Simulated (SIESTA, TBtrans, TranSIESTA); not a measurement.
## Transport through Ag chain with one Cl atom in line (relaxed at zero bias, lead layers held)

How does Ag chain with one Cl atom in line (relaxed at zero bias, lead layers held) carry current as the voltage rises? The current runs along the third cell vector; the first and last atoms are layers of the leads.

Program: SIESTA 5.4.2, TranSIESTA 5.4.2 and TBtrans 5.4.2. Level of theory: LDA, numerical atomic orbitals (DZP), PseudoDojo norm-conserving files converted to PSML; Green functions with half-infinite leads, in the first sound run; inputs show where later runs differ. Results are calculated unless marked as measured.

This is a report of a sequence of runs, with most program output left out.

**1. Set-up**

The cell holds 11 atoms: 10 Ag and 1 Cl. Cell: a = 9.000 Å, b = 9.000 Å, c = 28.319 Å, α = 90.0°, β = 90.0°, γ = 90.0°. Regions: left electrode layer, 3 atoms (3 Ag); scattering region, 5 atoms (4 Ag and 1 Cl); right electrode layer, 3 atoms (3 Ag). Vacuum lies along a and b. The structure's axis is c.

**2. Relaxing the channel**

Contact distances set the coupling to the leads, so they are relaxed before any transport step; the lead layers are held so that they stay copies of the electrode cell.

The input, RELAX.fdf:

```
SystemLabel RELAX
NumberOfAtoms 11
NumberOfSpecies 2
%block ChemicalSpeciesLabel
  1 47 Ag
  2 17 Cl
%endblock ChemicalSpeciesLabel
LatticeConstant 1.0 Ang
%block LatticeVectors
  9.000000 0.000000 0.000000
  0.000000 9.000000 0.000000
  0.000000 0.000000 28.318600
%endblock LatticeVectors
AtomicCoordinatesFormat Ang
%block AtomicCoordinatesAndAtomicSpecies
  4.500000 4.500000 1.330000 1
  4.500000 4.500000 3.990000 1
  4.500000 4.500000 6.650000 1
  4.500000 4.500000 9.310000 1
  4.500000 4.500000 11.970000 1
  4.500000 4.500000 14.159300 2
  4.500000 4.500000 16.348600 1
  4.500000 4.500000 19.008600 1
  4.500000 4.500000 21.668600 1
  4.500000 4.500000 24.328600 1
  4.500000 4.500000 26.988600 1
%endblock AtomicCoordinatesAndAtomicSpecies
XC.Functional LDA
XC.Authors PW92
PAO.BasisSize DZP
PAO.EnergyShift 0.01 Ry
PAO.SplitNorm 0.15
Mesh.Cutoff 300 Ry
ElectronicTemperature 800 K
Spin non-polarized
MaxSCFIterations 100
SCF.MustConverge false
SCF.DM.Tolerance 0.0002
SCF.H.Tolerance 0.002 eV
SCF.Mixer.Method Pulay
SCF.Mixer.Weight 0.1
SCF.Mixer.History 10
WriteMullikenPop 1
%block kgrid.MonkhorstPack
  1 0 0 0.0
  0 1 0 0.0
  0 0 4 0.0
%endblock kgrid.MonkhorstPack
MD.TypeOfRun Broyden
MD.Steps 40
MD.MaxForceTol 0.05 eV/Ang
MD.MaxDispl 0.15 Ang
Geometry.Must.Converge false
WriteForces true
WriteMDXmol true
%block Geometry.Constraints
  atom [1 -- 3]
  atom [9 -- 11]
%endblock Geometry.Constraints
```

Run with:

```sh
$ OMP_NUM_THREADS=1 mpirun -n 4 siesta RELAX.fdf > relax.out
```

Elapsed: 32 s, on 4 MPI ranks of Arm Neoverse V2, shared host; peak memory 1 GiB.

Step by step:

| step | energy less that of the first step (eV) |
| --- | --- |
| 1 | 0.0000 |
| 2 | -0.1535 |
| 3 | -0.2801 |
| 4 | -0.1493 |
| 5 | -0.3273 |
| 6 | -0.3287 |

The atoms that moved most (Å):

```
atom     dx     dy      dz  length
 Ag5  0.000  0.000  -0.171   0.171
 Ag7  0.000  0.000   0.171   0.171
 Ag8  0.000  0.000   0.094   0.094
 Ag4  0.000  0.000  -0.094   0.094
```

Final coordinates:

```xyz
11
Lattice="9.0000 0.0000 0.0000 0.0000 9.0000 0.0000 0.0000 0.0000 28.3186" Properties=species:S:1:pos:R:3
Ag    4.5000    4.5000    1.3300
Ag    4.5000    4.5000    3.9900
Ag    4.5000    4.5000    6.6500
Ag    4.5000    4.5000    9.2163
Ag    4.5000    4.5000   11.7987
Cl    4.5000    4.5000   14.1593
Ag    4.5000    4.5000   16.5199
Ag    4.5000    4.5000   19.1023
Ag    4.5000    4.5000   21.6686
Ag    4.5000    4.5000   24.3286
Ag    4.5000    4.5000   26.9886
```

Numbers from this step:

```yaml
free_energy: -42579.1118 eV
fermi_energy: -4.649 eV
orbitals: 203
largest_force_component_on_a_free_atom: 0.04602 eV/Å
geometry_steps: 7
```

The path lists 6 of the run's 7 geometries; the energy of the last one is missing from the table. From the first geometry to the last the energy changes by -0.331 eV.

**3. Bulk run of the lead**

This step: LDA, numerical atomic orbitals (DZP), PseudoDojo norm-conserving files converted to PSML; periodic bulk run (SIESTA 5.4.2).

System of this step: principal layer of the lead. The cell holds 3 atoms: 3 Ag. Cell: a = 9.000 Å, b = 9.000 Å, c = 7.980 Å, α = 90.0°, β = 90.0°, γ = 90.0°. Vacuum lies along a and b. The structure's axis is c.

The half-infinite leads enter through self-energies, which come from the Hamiltonian of one bulk principal layer. This run also gives the lead's Fermi level, to which the junction is matched.

The input, ELEC.fdf:

```
SystemLabel ELEC
NumberOfAtoms 3
NumberOfSpecies 2
%block ChemicalSpeciesLabel
  1 47 Ag
  2 17 Cl
%endblock ChemicalSpeciesLabel
LatticeConstant 1.0 Ang
%block LatticeVectors
  9.000000 0.000000 0.000000
  0.000000 9.000000 0.000000
  0.000000 0.000000 7.980000
%endblock LatticeVectors
AtomicCoordinatesFormat Ang
%block AtomicCoordinatesAndAtomicSpecies
  4.500000 4.500000 1.330000 1
  4.500000 4.500000 3.990000 1
  4.500000 4.500000 6.650000 1
%endblock AtomicCoordinatesAndAtomicSpecies
XC.Functional LDA
XC.Authors PW92
PAO.BasisSize DZP
PAO.EnergyShift 0.01 Ry
PAO.SplitNorm 0.15
Mesh.Cutoff 300 Ry
ElectronicTemperature 300 K
Spin non-polarized
MaxSCFIterations 200
SCF.MustConverge true
SCF.DM.Tolerance 0.0001
SCF.H.Tolerance 0.001 eV
SCF.Mixer.Method Pulay
SCF.Mixer.Weight 0.1
SCF.Mixer.History 10
WriteMullikenPop 1
%block kgrid.MonkhorstPack
  1 0 0 0.0
  0 1 0 0.0
  0 0 38 0.0
%endblock kgrid.MonkhorstPack
Diag.ParallelOverK true
TS.HS.Save true
TS.DE.Save true
```

Run with:

```sh
$ OMP_NUM_THREADS=1 mpirun -n 4 siesta ELEC.fdf > main.lead.out
```

It took 2.4 s on 4 MPI ranks; peak memory 0.72 GiB.

This step gave:

- free energy: -12639.5589 eV
- Fermi energy: -4.536 eV
- orbitals: 57
- largest coupling past the next principal layer: 0 eV

SIESTA lists orbital radii in bohr. The longest on the lead's atoms, 6.78 bohr, is 3.59 Å, so two such orbitals overlap up to 7.17 Å; the nearest atoms of layers two apart are 10.64 Å apart. The projectors of the pseudopotentials let the Hamiltonian reach a little farther than the overlap.

A principal layer may touch only the next one. The stored Hamiltonian has no element past the next layer.

**4. Self-consistent junction, 0 V**

This step: LDA, numerical atomic orbitals (DZP), PseudoDojo norm-conserving files converted to PSML; open system by non-equilibrium Green functions (TranSIESTA 5.4.2).

System of this step: Ag chain with one Cl atom in line as built, then relaxed. The cell holds 11 atoms: 10 Ag and 1 Cl. Cell: a = 9.000 Å, b = 9.000 Å, c = 28.319 Å, α = 90.0°, β = 90.0°, γ = 90.0°. Regions: left electrode layer, 3 atoms (3 Ag); scattering region, 5 atoms (4 Ag and 1 Cl); right electrode layer, 3 atoms (3 Ag). Vacuum lies along a and b. The structure's axis is c.

Now the junction itself. A periodic cycle gives a start, then the density is found from Green functions with open boundaries, summed on a complex contour that starts below the deepest valence shell.

The input, DEV.fdf:

```
SystemLabel DEV
NumberOfAtoms 11
NumberOfSpecies 2
%block ChemicalSpeciesLabel
  1 47 Ag
  2 17 Cl
%endblock ChemicalSpeciesLabel
LatticeConstant 1.0 Ang
%block LatticeVectors
  9.000000 0.000000 0.000000
  0.000000 9.000000 0.000000
  0.000000 0.000000 28.318600
%endblock LatticeVectors
AtomicCoordinatesFormat Ang
%block AtomicCoordinatesAndAtomicSpecies
  4.500000 4.500000 1.330000 1
  4.500000 4.500000 3.990000 1
  4.500000 4.500000 6.650000 1
  4.500000 4.500000 9.216335 1
  4.500000 4.500000 11.798749 1
  4.500000 4.500000 14.159300 2
  4.500000 4.500000 16.519851 1
  4.500000 4.500000 19.102265 1
  4.500000 4.500000 21.668600 1
  4.500000 4.500000 24.328600 1
  4.500000 4.500000 26.988600 1
%endblock AtomicCoordinatesAndAtomicSpecies
XC.Functional LDA
XC.Authors PW92
PAO.BasisSize DZP
PAO.EnergyShift 0.01 Ry
PAO.SplitNorm 0.15
Mesh.Cutoff 300 Ry
ElectronicTemperature 300 K
Spin non-polarized
MaxSCFIterations 200
SCF.MustConverge true
SCF.DM.Tolerance 0.002
SCF.H.Tolerance 0.03 eV
TS.SCF.DM.Tolerance 0.0001
TS.SCF.H.Tolerance 2.205e-04 Ry
SCF.Mixer.Method Pulay
SCF.Mixer.Weight 0.1
SCF.Mixer.History 10
WriteMullikenPop 1
%block kgrid.MonkhorstPack
  1 0 0 0.0
  0 1 0 0.0
  0 0 6 0.0
%endblock kgrid.MonkhorstPack
%block TS.Elecs
  Left
  Right
%endblock TS.Elecs
%block TS.Elec.Left
  HS ELEC.TSHS
  DM-init bulk
  chemical-potential Left
  semi-inf-direction -A3
  electrode-position 1
  bulk true
  Eta 0.0001 eV
  Out-of-core true
  tbt.Out-of-core false
%endblock TS.Elec.Left
%block TS.Elec.Right
  HS ELEC.TSHS
  DM-init bulk
  chemical-potential Right
  semi-inf-direction +A3
  electrode-position end -1
  bulk true
  Eta 0.0001 eV
  Out-of-core true
  tbt.Out-of-core false
%endblock TS.Elec.Right
%block TS.ChemPots
  Left
  Right
%endblock TS.ChemPots
%block TS.ChemPot.Left
  mu V/2
  contour.eq
    begin
      C-Left
      T-Left
    end
%endblock TS.ChemPot.Left
%block TS.Contour.C-Left
  part circle
  from -110.0 eV + V/2 to -10 kT + V/2
  points 40
  method g-legendre
%endblock TS.Contour.C-Left
%block TS.Contour.T-Left
  part tail
  from prev to inf
  points 10
  method g-fermi
%endblock TS.Contour.T-Left
%block TS.ChemPot.Right
  mu -V/2
  contour.eq
    begin
      C-Right
      T-Right
    end
%endblock TS.ChemPot.Right
%block TS.Contour.C-Right
  part circle
  from -110.0 eV - V/2 to -10 kT - V/2
  points 40
  method g-legendre
%endblock TS.Contour.C-Right
%block TS.Contour.T-Right
  part tail
  from prev to inf
  points 10
  method g-fermi
%endblock TS.Contour.T-Right
TS.Elecs.Neglect.Principal true
TS.Contours.Eq.Pole 2.5 eV
%block TS.Contours.nEq
  neq
%endblock TS.Contours.nEq
%block TS.Contour.nEq.neq
  part line
  from -|V|/2 - 5 kT to |V|/2 + 5 kT
  delta 0.02 eV
  method mid-rule
%endblock TS.Contour.nEq.neq
SaveElectrostaticPotential true
DM.UseSaveDM true
SolutionMethod transiesta
TS.Voltage 0 eV
TS.SCF.dQ.Converge false
TS.Contours.nEq.Eta 0.005 eV
```

Run with:

```sh
$ OMP_NUM_THREADS=1 mpirun -n 4 siesta DEV.fdf > main.scf0.out
```

Elapsed: 9.2 s, on 4 MPI ranks; peak memory 1 GiB.

This step gave:

| Property | Result |
| --- | --- |
| orbitals | 203 |
| excess charge of the open region | 0.0914 e |

The open region is not held to a fixed charge; it ends 0.091 electron over neutrality, which can shift levels.

**5. T(E) at 0 V**

This step: LDA, numerical atomic orbitals (DZP), PseudoDojo norm-conserving files converted to PSML; open system by non-equilibrium Green functions (TBtrans 5.4.2).

T(E) comes from the Green function of the saved Hamiltonian with both leads attached, energy by energy.

The input, TBT.fdf:

```
TS.Voltage 0 eV
%block TBT.k
  1 0 0 0.0
  0 1 0 0.0
  0 0 1 0.0
%endblock TBT.k
%block TBT.Contour.line
  from -2.0125 eV to 2.0125 eV
  delta 0.025 eV
  method mid-rule
%endblock TBT.Contour.line
TBT.T.Bulk true
TBT.DOS.Gf true
TBT.T.Eig 3
TBT.Elecs.Eta 0.0001 eV
TBT.DOS.A true
TBT.Current.Orb true
%include DEV.fdf
```

Run with:

```sh
$ OMP_NUM_THREADS=1 mpirun -n 4 tbtrans TBT.fdf > main.tbt0.out
```

Wall time 1.5 s (4 MPI ranks); peak memory 0.18 GiB.

Numbers from this step:

| Property | Result |
| --- | --- |
| transmission at the Fermi level | 0.2151 |
| open channels of the lead | 0.9996 |
| conductance | 0.2155 G₀ |
| thermopower | 8.243 μV/K |

One spin; set to 0 where a lead has no channel. The transmission by energy, zero at the Fermi level:

```
energy (eV)  transmission
     -2.000          1.70
     -1.900          1.89
     -1.800          2.21
     -1.700          2.66
     -1.625          2.92
     -1.600          2.90
     -1.500         0.725
     -1.400         0.406
     -1.300             0
     -1.200             0
     -1.100             0
     -1.000       0.00606
     -0.900        0.0159
     -0.800        0.0336
     -0.700        0.0675
     -0.600         0.124
     -0.500         0.194
     -0.400         0.250
     -0.300         0.272
     -0.275         0.272
     -0.200         0.264
     -0.100         0.241
      0.000         0.215
      0.100         0.192
      0.200         0.174
      0.300         0.161
      0.400         0.151
      0.500         0.145
      0.600         0.141
      0.700         0.139
      0.800         0.139
      0.900         0.140
      1.000         0.142
      1.100         0.146
      1.200         0.150
      1.300         0.155
      1.400         0.161
      1.500         0.167
      1.600         0.174
      1.700         0.181
      1.800         0.188
      1.900         0.196
      2.000         0.203
```

Mulliken DOS an atom, one spin over height of the atomic layer and energy from the Fermi level.

Values in states/eV, 22 rows by 5 columns, each cell a mean:
```
0.10 0.10 0.02 0.10 0.10
0.09 0.10 0.02 0.10 0.09
0.08 0.11 0.02 0.11 0.08
0.08 0.11 0.02 0.11 0.08
0.07 0.11 0.02 0.11 0.07
0.07 0.12 0.02 0.12 0.07
0.07 0.12 0.02 0.12 0.07
0.09 0.13 0.02 0.13 0.09
0.11 0.15 0.03 0.15 0.11
0.16 0.17 0.03 0.17 0.16
0.25 0.19 0.03 0.19 0.25
0.41 0.23 0.04 0.23 0.41
0.63 0.25 0.04 0.25 0.63
0.79 0.23 0.03 0.23 0.79
0.71 0.14 0.02 0.14 0.71
0.43 0.06 0.02 0.06 0.43
0.29 0.33 0.75 0.33 0.29
0.02 0.07 0.01 0.07 0.02
0.16 0.20 0.04 0.20 0.16
1.10 0.63 0.76 0.63 1.10
1.36 0.55 0.85 0.55 1.36
1.34 0.48 0.54 0.48 1.34
```
Columns: height of the atomic layer (Å) from 9.22 to 19.1; rows upwards: energy from the Fermi level (eV) from -2 to 2.

One spin. Open channels of the lead against energy, zero at the Fermi level:

energy (eV), open channels of the lead and a bar:
```
   -2.000       4.99 ##############################
   -1.800       3.00 ##################
   -1.600       3.00 ##################
   -1.400       1.00 ######
   -1.200       0.00 
   -1.000       1.00 ######
   -0.800       1.00 ######
   -0.600       1.00 ######
   -0.400       1.00 ######
   -0.200       1.00 ######
    0.000       1.00 ######
    0.200       1.00 ######
    0.400       1.00 ######
    0.600       1.00 ######
    0.800       1.00 ######
    1.000       1.00 ######
    1.200       1.00 ######
    1.400       1.00 ######
    1.600       1.00 ######
    1.800       1.00 ######
    2.000       1.00 ######
```

The density of states, device has structure finer than the step of the table below, so its rows give means over 0.2 eV, whole bins alone (the curve runs from -2 to 2 eV). Peaks (eV: height): -1.70: 6.07, -1.02: 7.89, -0.47: 2.11.

One spin; device region. Table of density of states, device by energy, zero at the Fermi level; means over each step:

| energy (eV) | density of states, device (states/eV) |
| --- | --- |
| -1.8 | 4.47 |
| -1.6 | 4.67 |
| -1.4 | 0.957 |
| -1.2 | 0.106 |
| -1.0 | 1.33 |
| -0.8 | 1.12 |
| -0.6 | 1.87 |
| -0.4 | 2.04 |
| -0.2 | 1.59 |
| 0.0 | 1.10 |
| 0.2 | 0.773 |
| 0.4 | 0.585 |
| 0.6 | 0.481 |
| 0.8 | 0.427 |
| 1.0 | 0.402 |
| 1.2 | 0.393 |
| 1.4 | 0.396 |
| 1.6 | 0.404 |
| 1.8 | 0.415 |

Eigenchannel transmission against energy, zero at the Fermi level:

```
energy (eV)  channel 1  channel 2  channel 3
     -2.000      0.958      0.370      0.370
     -1.800      0.997      0.606      0.606
     -1.600      0.999      0.999      0.907
     -1.400      0.406     2.8e-7     2.8e-7
     -1.200     5.9e-5     7.9e-9     7.9e-9
     -1.000    0.00606     3.0e-8     3.0e-8
     -0.800     0.0336    7.3e-11    7.3e-11
     -0.600      0.124    5.9e-12    5.9e-12
     -0.400      0.250    1.0e-12    1.0e-12
     -0.200      0.264    2.8e-13    2.8e-13
      0.000      0.215    1.2e-13    9.8e-14
      0.200      0.174    1.2e-13    4.3e-14
      0.400      0.151    1.1e-13    2.3e-14
      0.600      0.141    1.1e-13    1.4e-14
      0.800      0.139    1.1e-13          0
      1.000      0.142    1.1e-13          0
      1.200      0.150    1.0e-13          0
      1.400      0.161    1.0e-13          0
      1.600      0.174    9.8e-14          0
      1.800      0.188    9.5e-14          0
      2.000      0.203    9.2e-14    1.3e-14
```

The conductance is 0.215 G0. At the Fermi level one eigenchannel carries it, with T = 0.22. The thermopower is positive, since T(E) falls through the Fermi level. By hand: With G0 = 2e²/h = 77.48 µS, G = 0.215 × 77.48 µS = 16.7 µS, a resistance of 59.9 kΩ. Mott's formula S = −(π²k²T/3e) d ln T/dE has the factor 7.33 µV/K × eV at 300 K; T(−0.05 eV) = 0.2279 and T(+0.05 eV) = 0.2032 give a slope of -1.14 per eV and S ≈ 8.39 µV/K, against 8.24 from the full integral. The shot noise follows from the channels: F = ΣT(1 − T)/ΣT = 0.169 / 0.215 = 0.78.

**6. Self-consistent junction under bias, case first run, bias 0.1 V**

This step: LDA, numerical atomic orbitals (DZP), PseudoDojo norm-conserving files converted to PSML; open system by non-equilibrium Green functions (TranSIESTA 5.4.2).

The lower lead's level is set to +0.05 eV and the upper one's to -0.05 eV. The run starts from the density of the voltage before, since a large jump in bias often fails to converge.

DEV.fdf, as its differences from that of step 4:

```diff
@@ -35,3 +35,3 @@
 Spin non-polarized
-MaxSCFIterations 200
+MaxSCFIterations 120
 SCF.MustConverge true
@@ -40,6 +40,6 @@
 TS.SCF.DM.Tolerance 0.0001
-TS.SCF.H.Tolerance 2.205e-04 Ry
+TS.SCF.H.Tolerance 3.675e-04 Ry
 SCF.Mixer.Method Pulay
 SCF.Mixer.Weight 0.1
-SCF.Mixer.History 10
+SCF.Mixer.History 4
 WriteMullikenPop 1
@@ -134,3 +134,3 @@
 SolutionMethod transiesta
-TS.Voltage 0 eV
+TS.Voltage 0.1 eV
 TS.SCF.dQ.Converge false
```

Run with:

```sh
$ OMP_NUM_THREADS=1 mpirun -n 4 siesta DEV.fdf > main.scf0.1.out
```

Elapsed: 4.8 s, on 4 MPI ranks; peak memory 0.99 GiB.

Electrostatic, mean over the points within 1.5 Å of the atoms' projections. Potential energy less that at 0 V, bias 0.1 V against z:

z (Å), potential energy less that at 0 V, bias 0.1 V (eV) and a bar from the least value:
```
        0     0.0500 ##############################
        1     0.0482 #############################
        2     0.0463 #############################
        3     0.0445 ############################
        4     0.0427 ############################
        5     0.0411 ###########################
        6     0.0397 ###########################
        7     0.0392 ###########################
        8     0.0366 ##########################
        9     0.0405 ###########################
       10     0.0483 #############################
       11     0.0426 ############################
       12     0.0225 ######################
       13     0.0066 #################
       14     0.0007 ###############
       15    -0.0031 ##############
       16    -0.0171 ##########
       17    -0.0360 ####
       18    -0.0475 #
       19    -0.0428 ##
       20    -0.0369 ####
       21    -0.0381 ###
       22    -0.0397 ###
       23    -0.0408 ###
       24    -0.0424 ##
       25    -0.0442 ##
       26    -0.0460 #
       27    -0.0479 #
       28    -0.0497
```

The open region is not held to a fixed charge; it ends 0.091 electron over neutrality, which can shift levels.

**7. Transmission and current under bias, case first run, bias 0.1 V**

This step: LDA, numerical atomic orbitals (DZP), PseudoDojo norm-conserving files converted to PSML; open system by non-equilibrium Green functions (TBtrans 5.4.2).

The transmission is formed anew from the Hamiltonian under bias, and the current is its integral weighted by the difference of the leads' Fermi functions.

TBT.fdf, as its differences from that of step 5:

```diff
@@ -1,2 +1,2 @@
-TS.Voltage 0 eV
+TS.Voltage 0.1 eV
 %block TBT.k
```

Run with:

```sh
$ OMP_NUM_THREADS=1 mpirun -n 4 tbtrans TBT.fdf > main.tbt0.1.out
```

Wall time 1.4 s (4 MPI ranks); peak memory 0.19 GiB.

This step gave:

| Quantity | Value |
| --- | --- |
| transmission at the Fermi level | 0.2148 |
| current | 1.67e-6 A, both spins |

One spin; bias 0.1 V; set to 0 where a lead has no channel. The transmission by energy, zero at the mean Fermi level:

```
energy (eV)  transmission
     -2.000          1.70
     -1.900          1.89
     -1.800          2.22
     -1.700          2.68
     -1.625          2.92
     -1.600          2.87
     -1.500         0.706
     -1.400             0
     -1.300             0
     -1.200             0
     -1.100             0
     -1.000       0.00413
     -0.900        0.0153
     -0.800        0.0333
     -0.700        0.0673
     -0.600         0.123
     -0.500         0.192
     -0.400         0.247
     -0.300         0.270
     -0.275         0.270
     -0.200         0.262
     -0.100         0.240
      0.000         0.215
      0.100         0.192
      0.200         0.174
      0.300         0.161
      0.400         0.151
      0.500         0.145
      0.600         0.141
      0.700         0.139
      0.800         0.139
      0.900         0.140
      1.000         0.142
      1.100         0.146
      1.200         0.150
      1.300         0.155
      1.400         0.161
      1.500         0.167
      1.600         0.174
      1.700         0.181
      1.800         0.188
      1.900         0.196
      2.000         0.204
```

The current is 1.67 μA for both spins, so I/V is 0.215 G0. TBtrans prints one spin, half of that. By hand: Landauer's sum over the window from -0.05 to 0.05 eV: T at five even points is 0.227, 0.221, 0.215, 0.209, 0.203, Simpson's rule gives a mean of 0.215, and I ≈ 77.48 µS × 0.215 × 0.1 V = 1.67 μA, with sharp Fermi edges.

[end of part 1 of 3]

[Logs are printed without paths, hosts, clocks, repeated set-up lines and the standing remarks that a program may print on its own settings, such as how far it seeks lower states.]

[Hosts, paths, dates, database ids (printed as entryN), source tags and the programs' standing remarks are cut or masked in the printed files.]
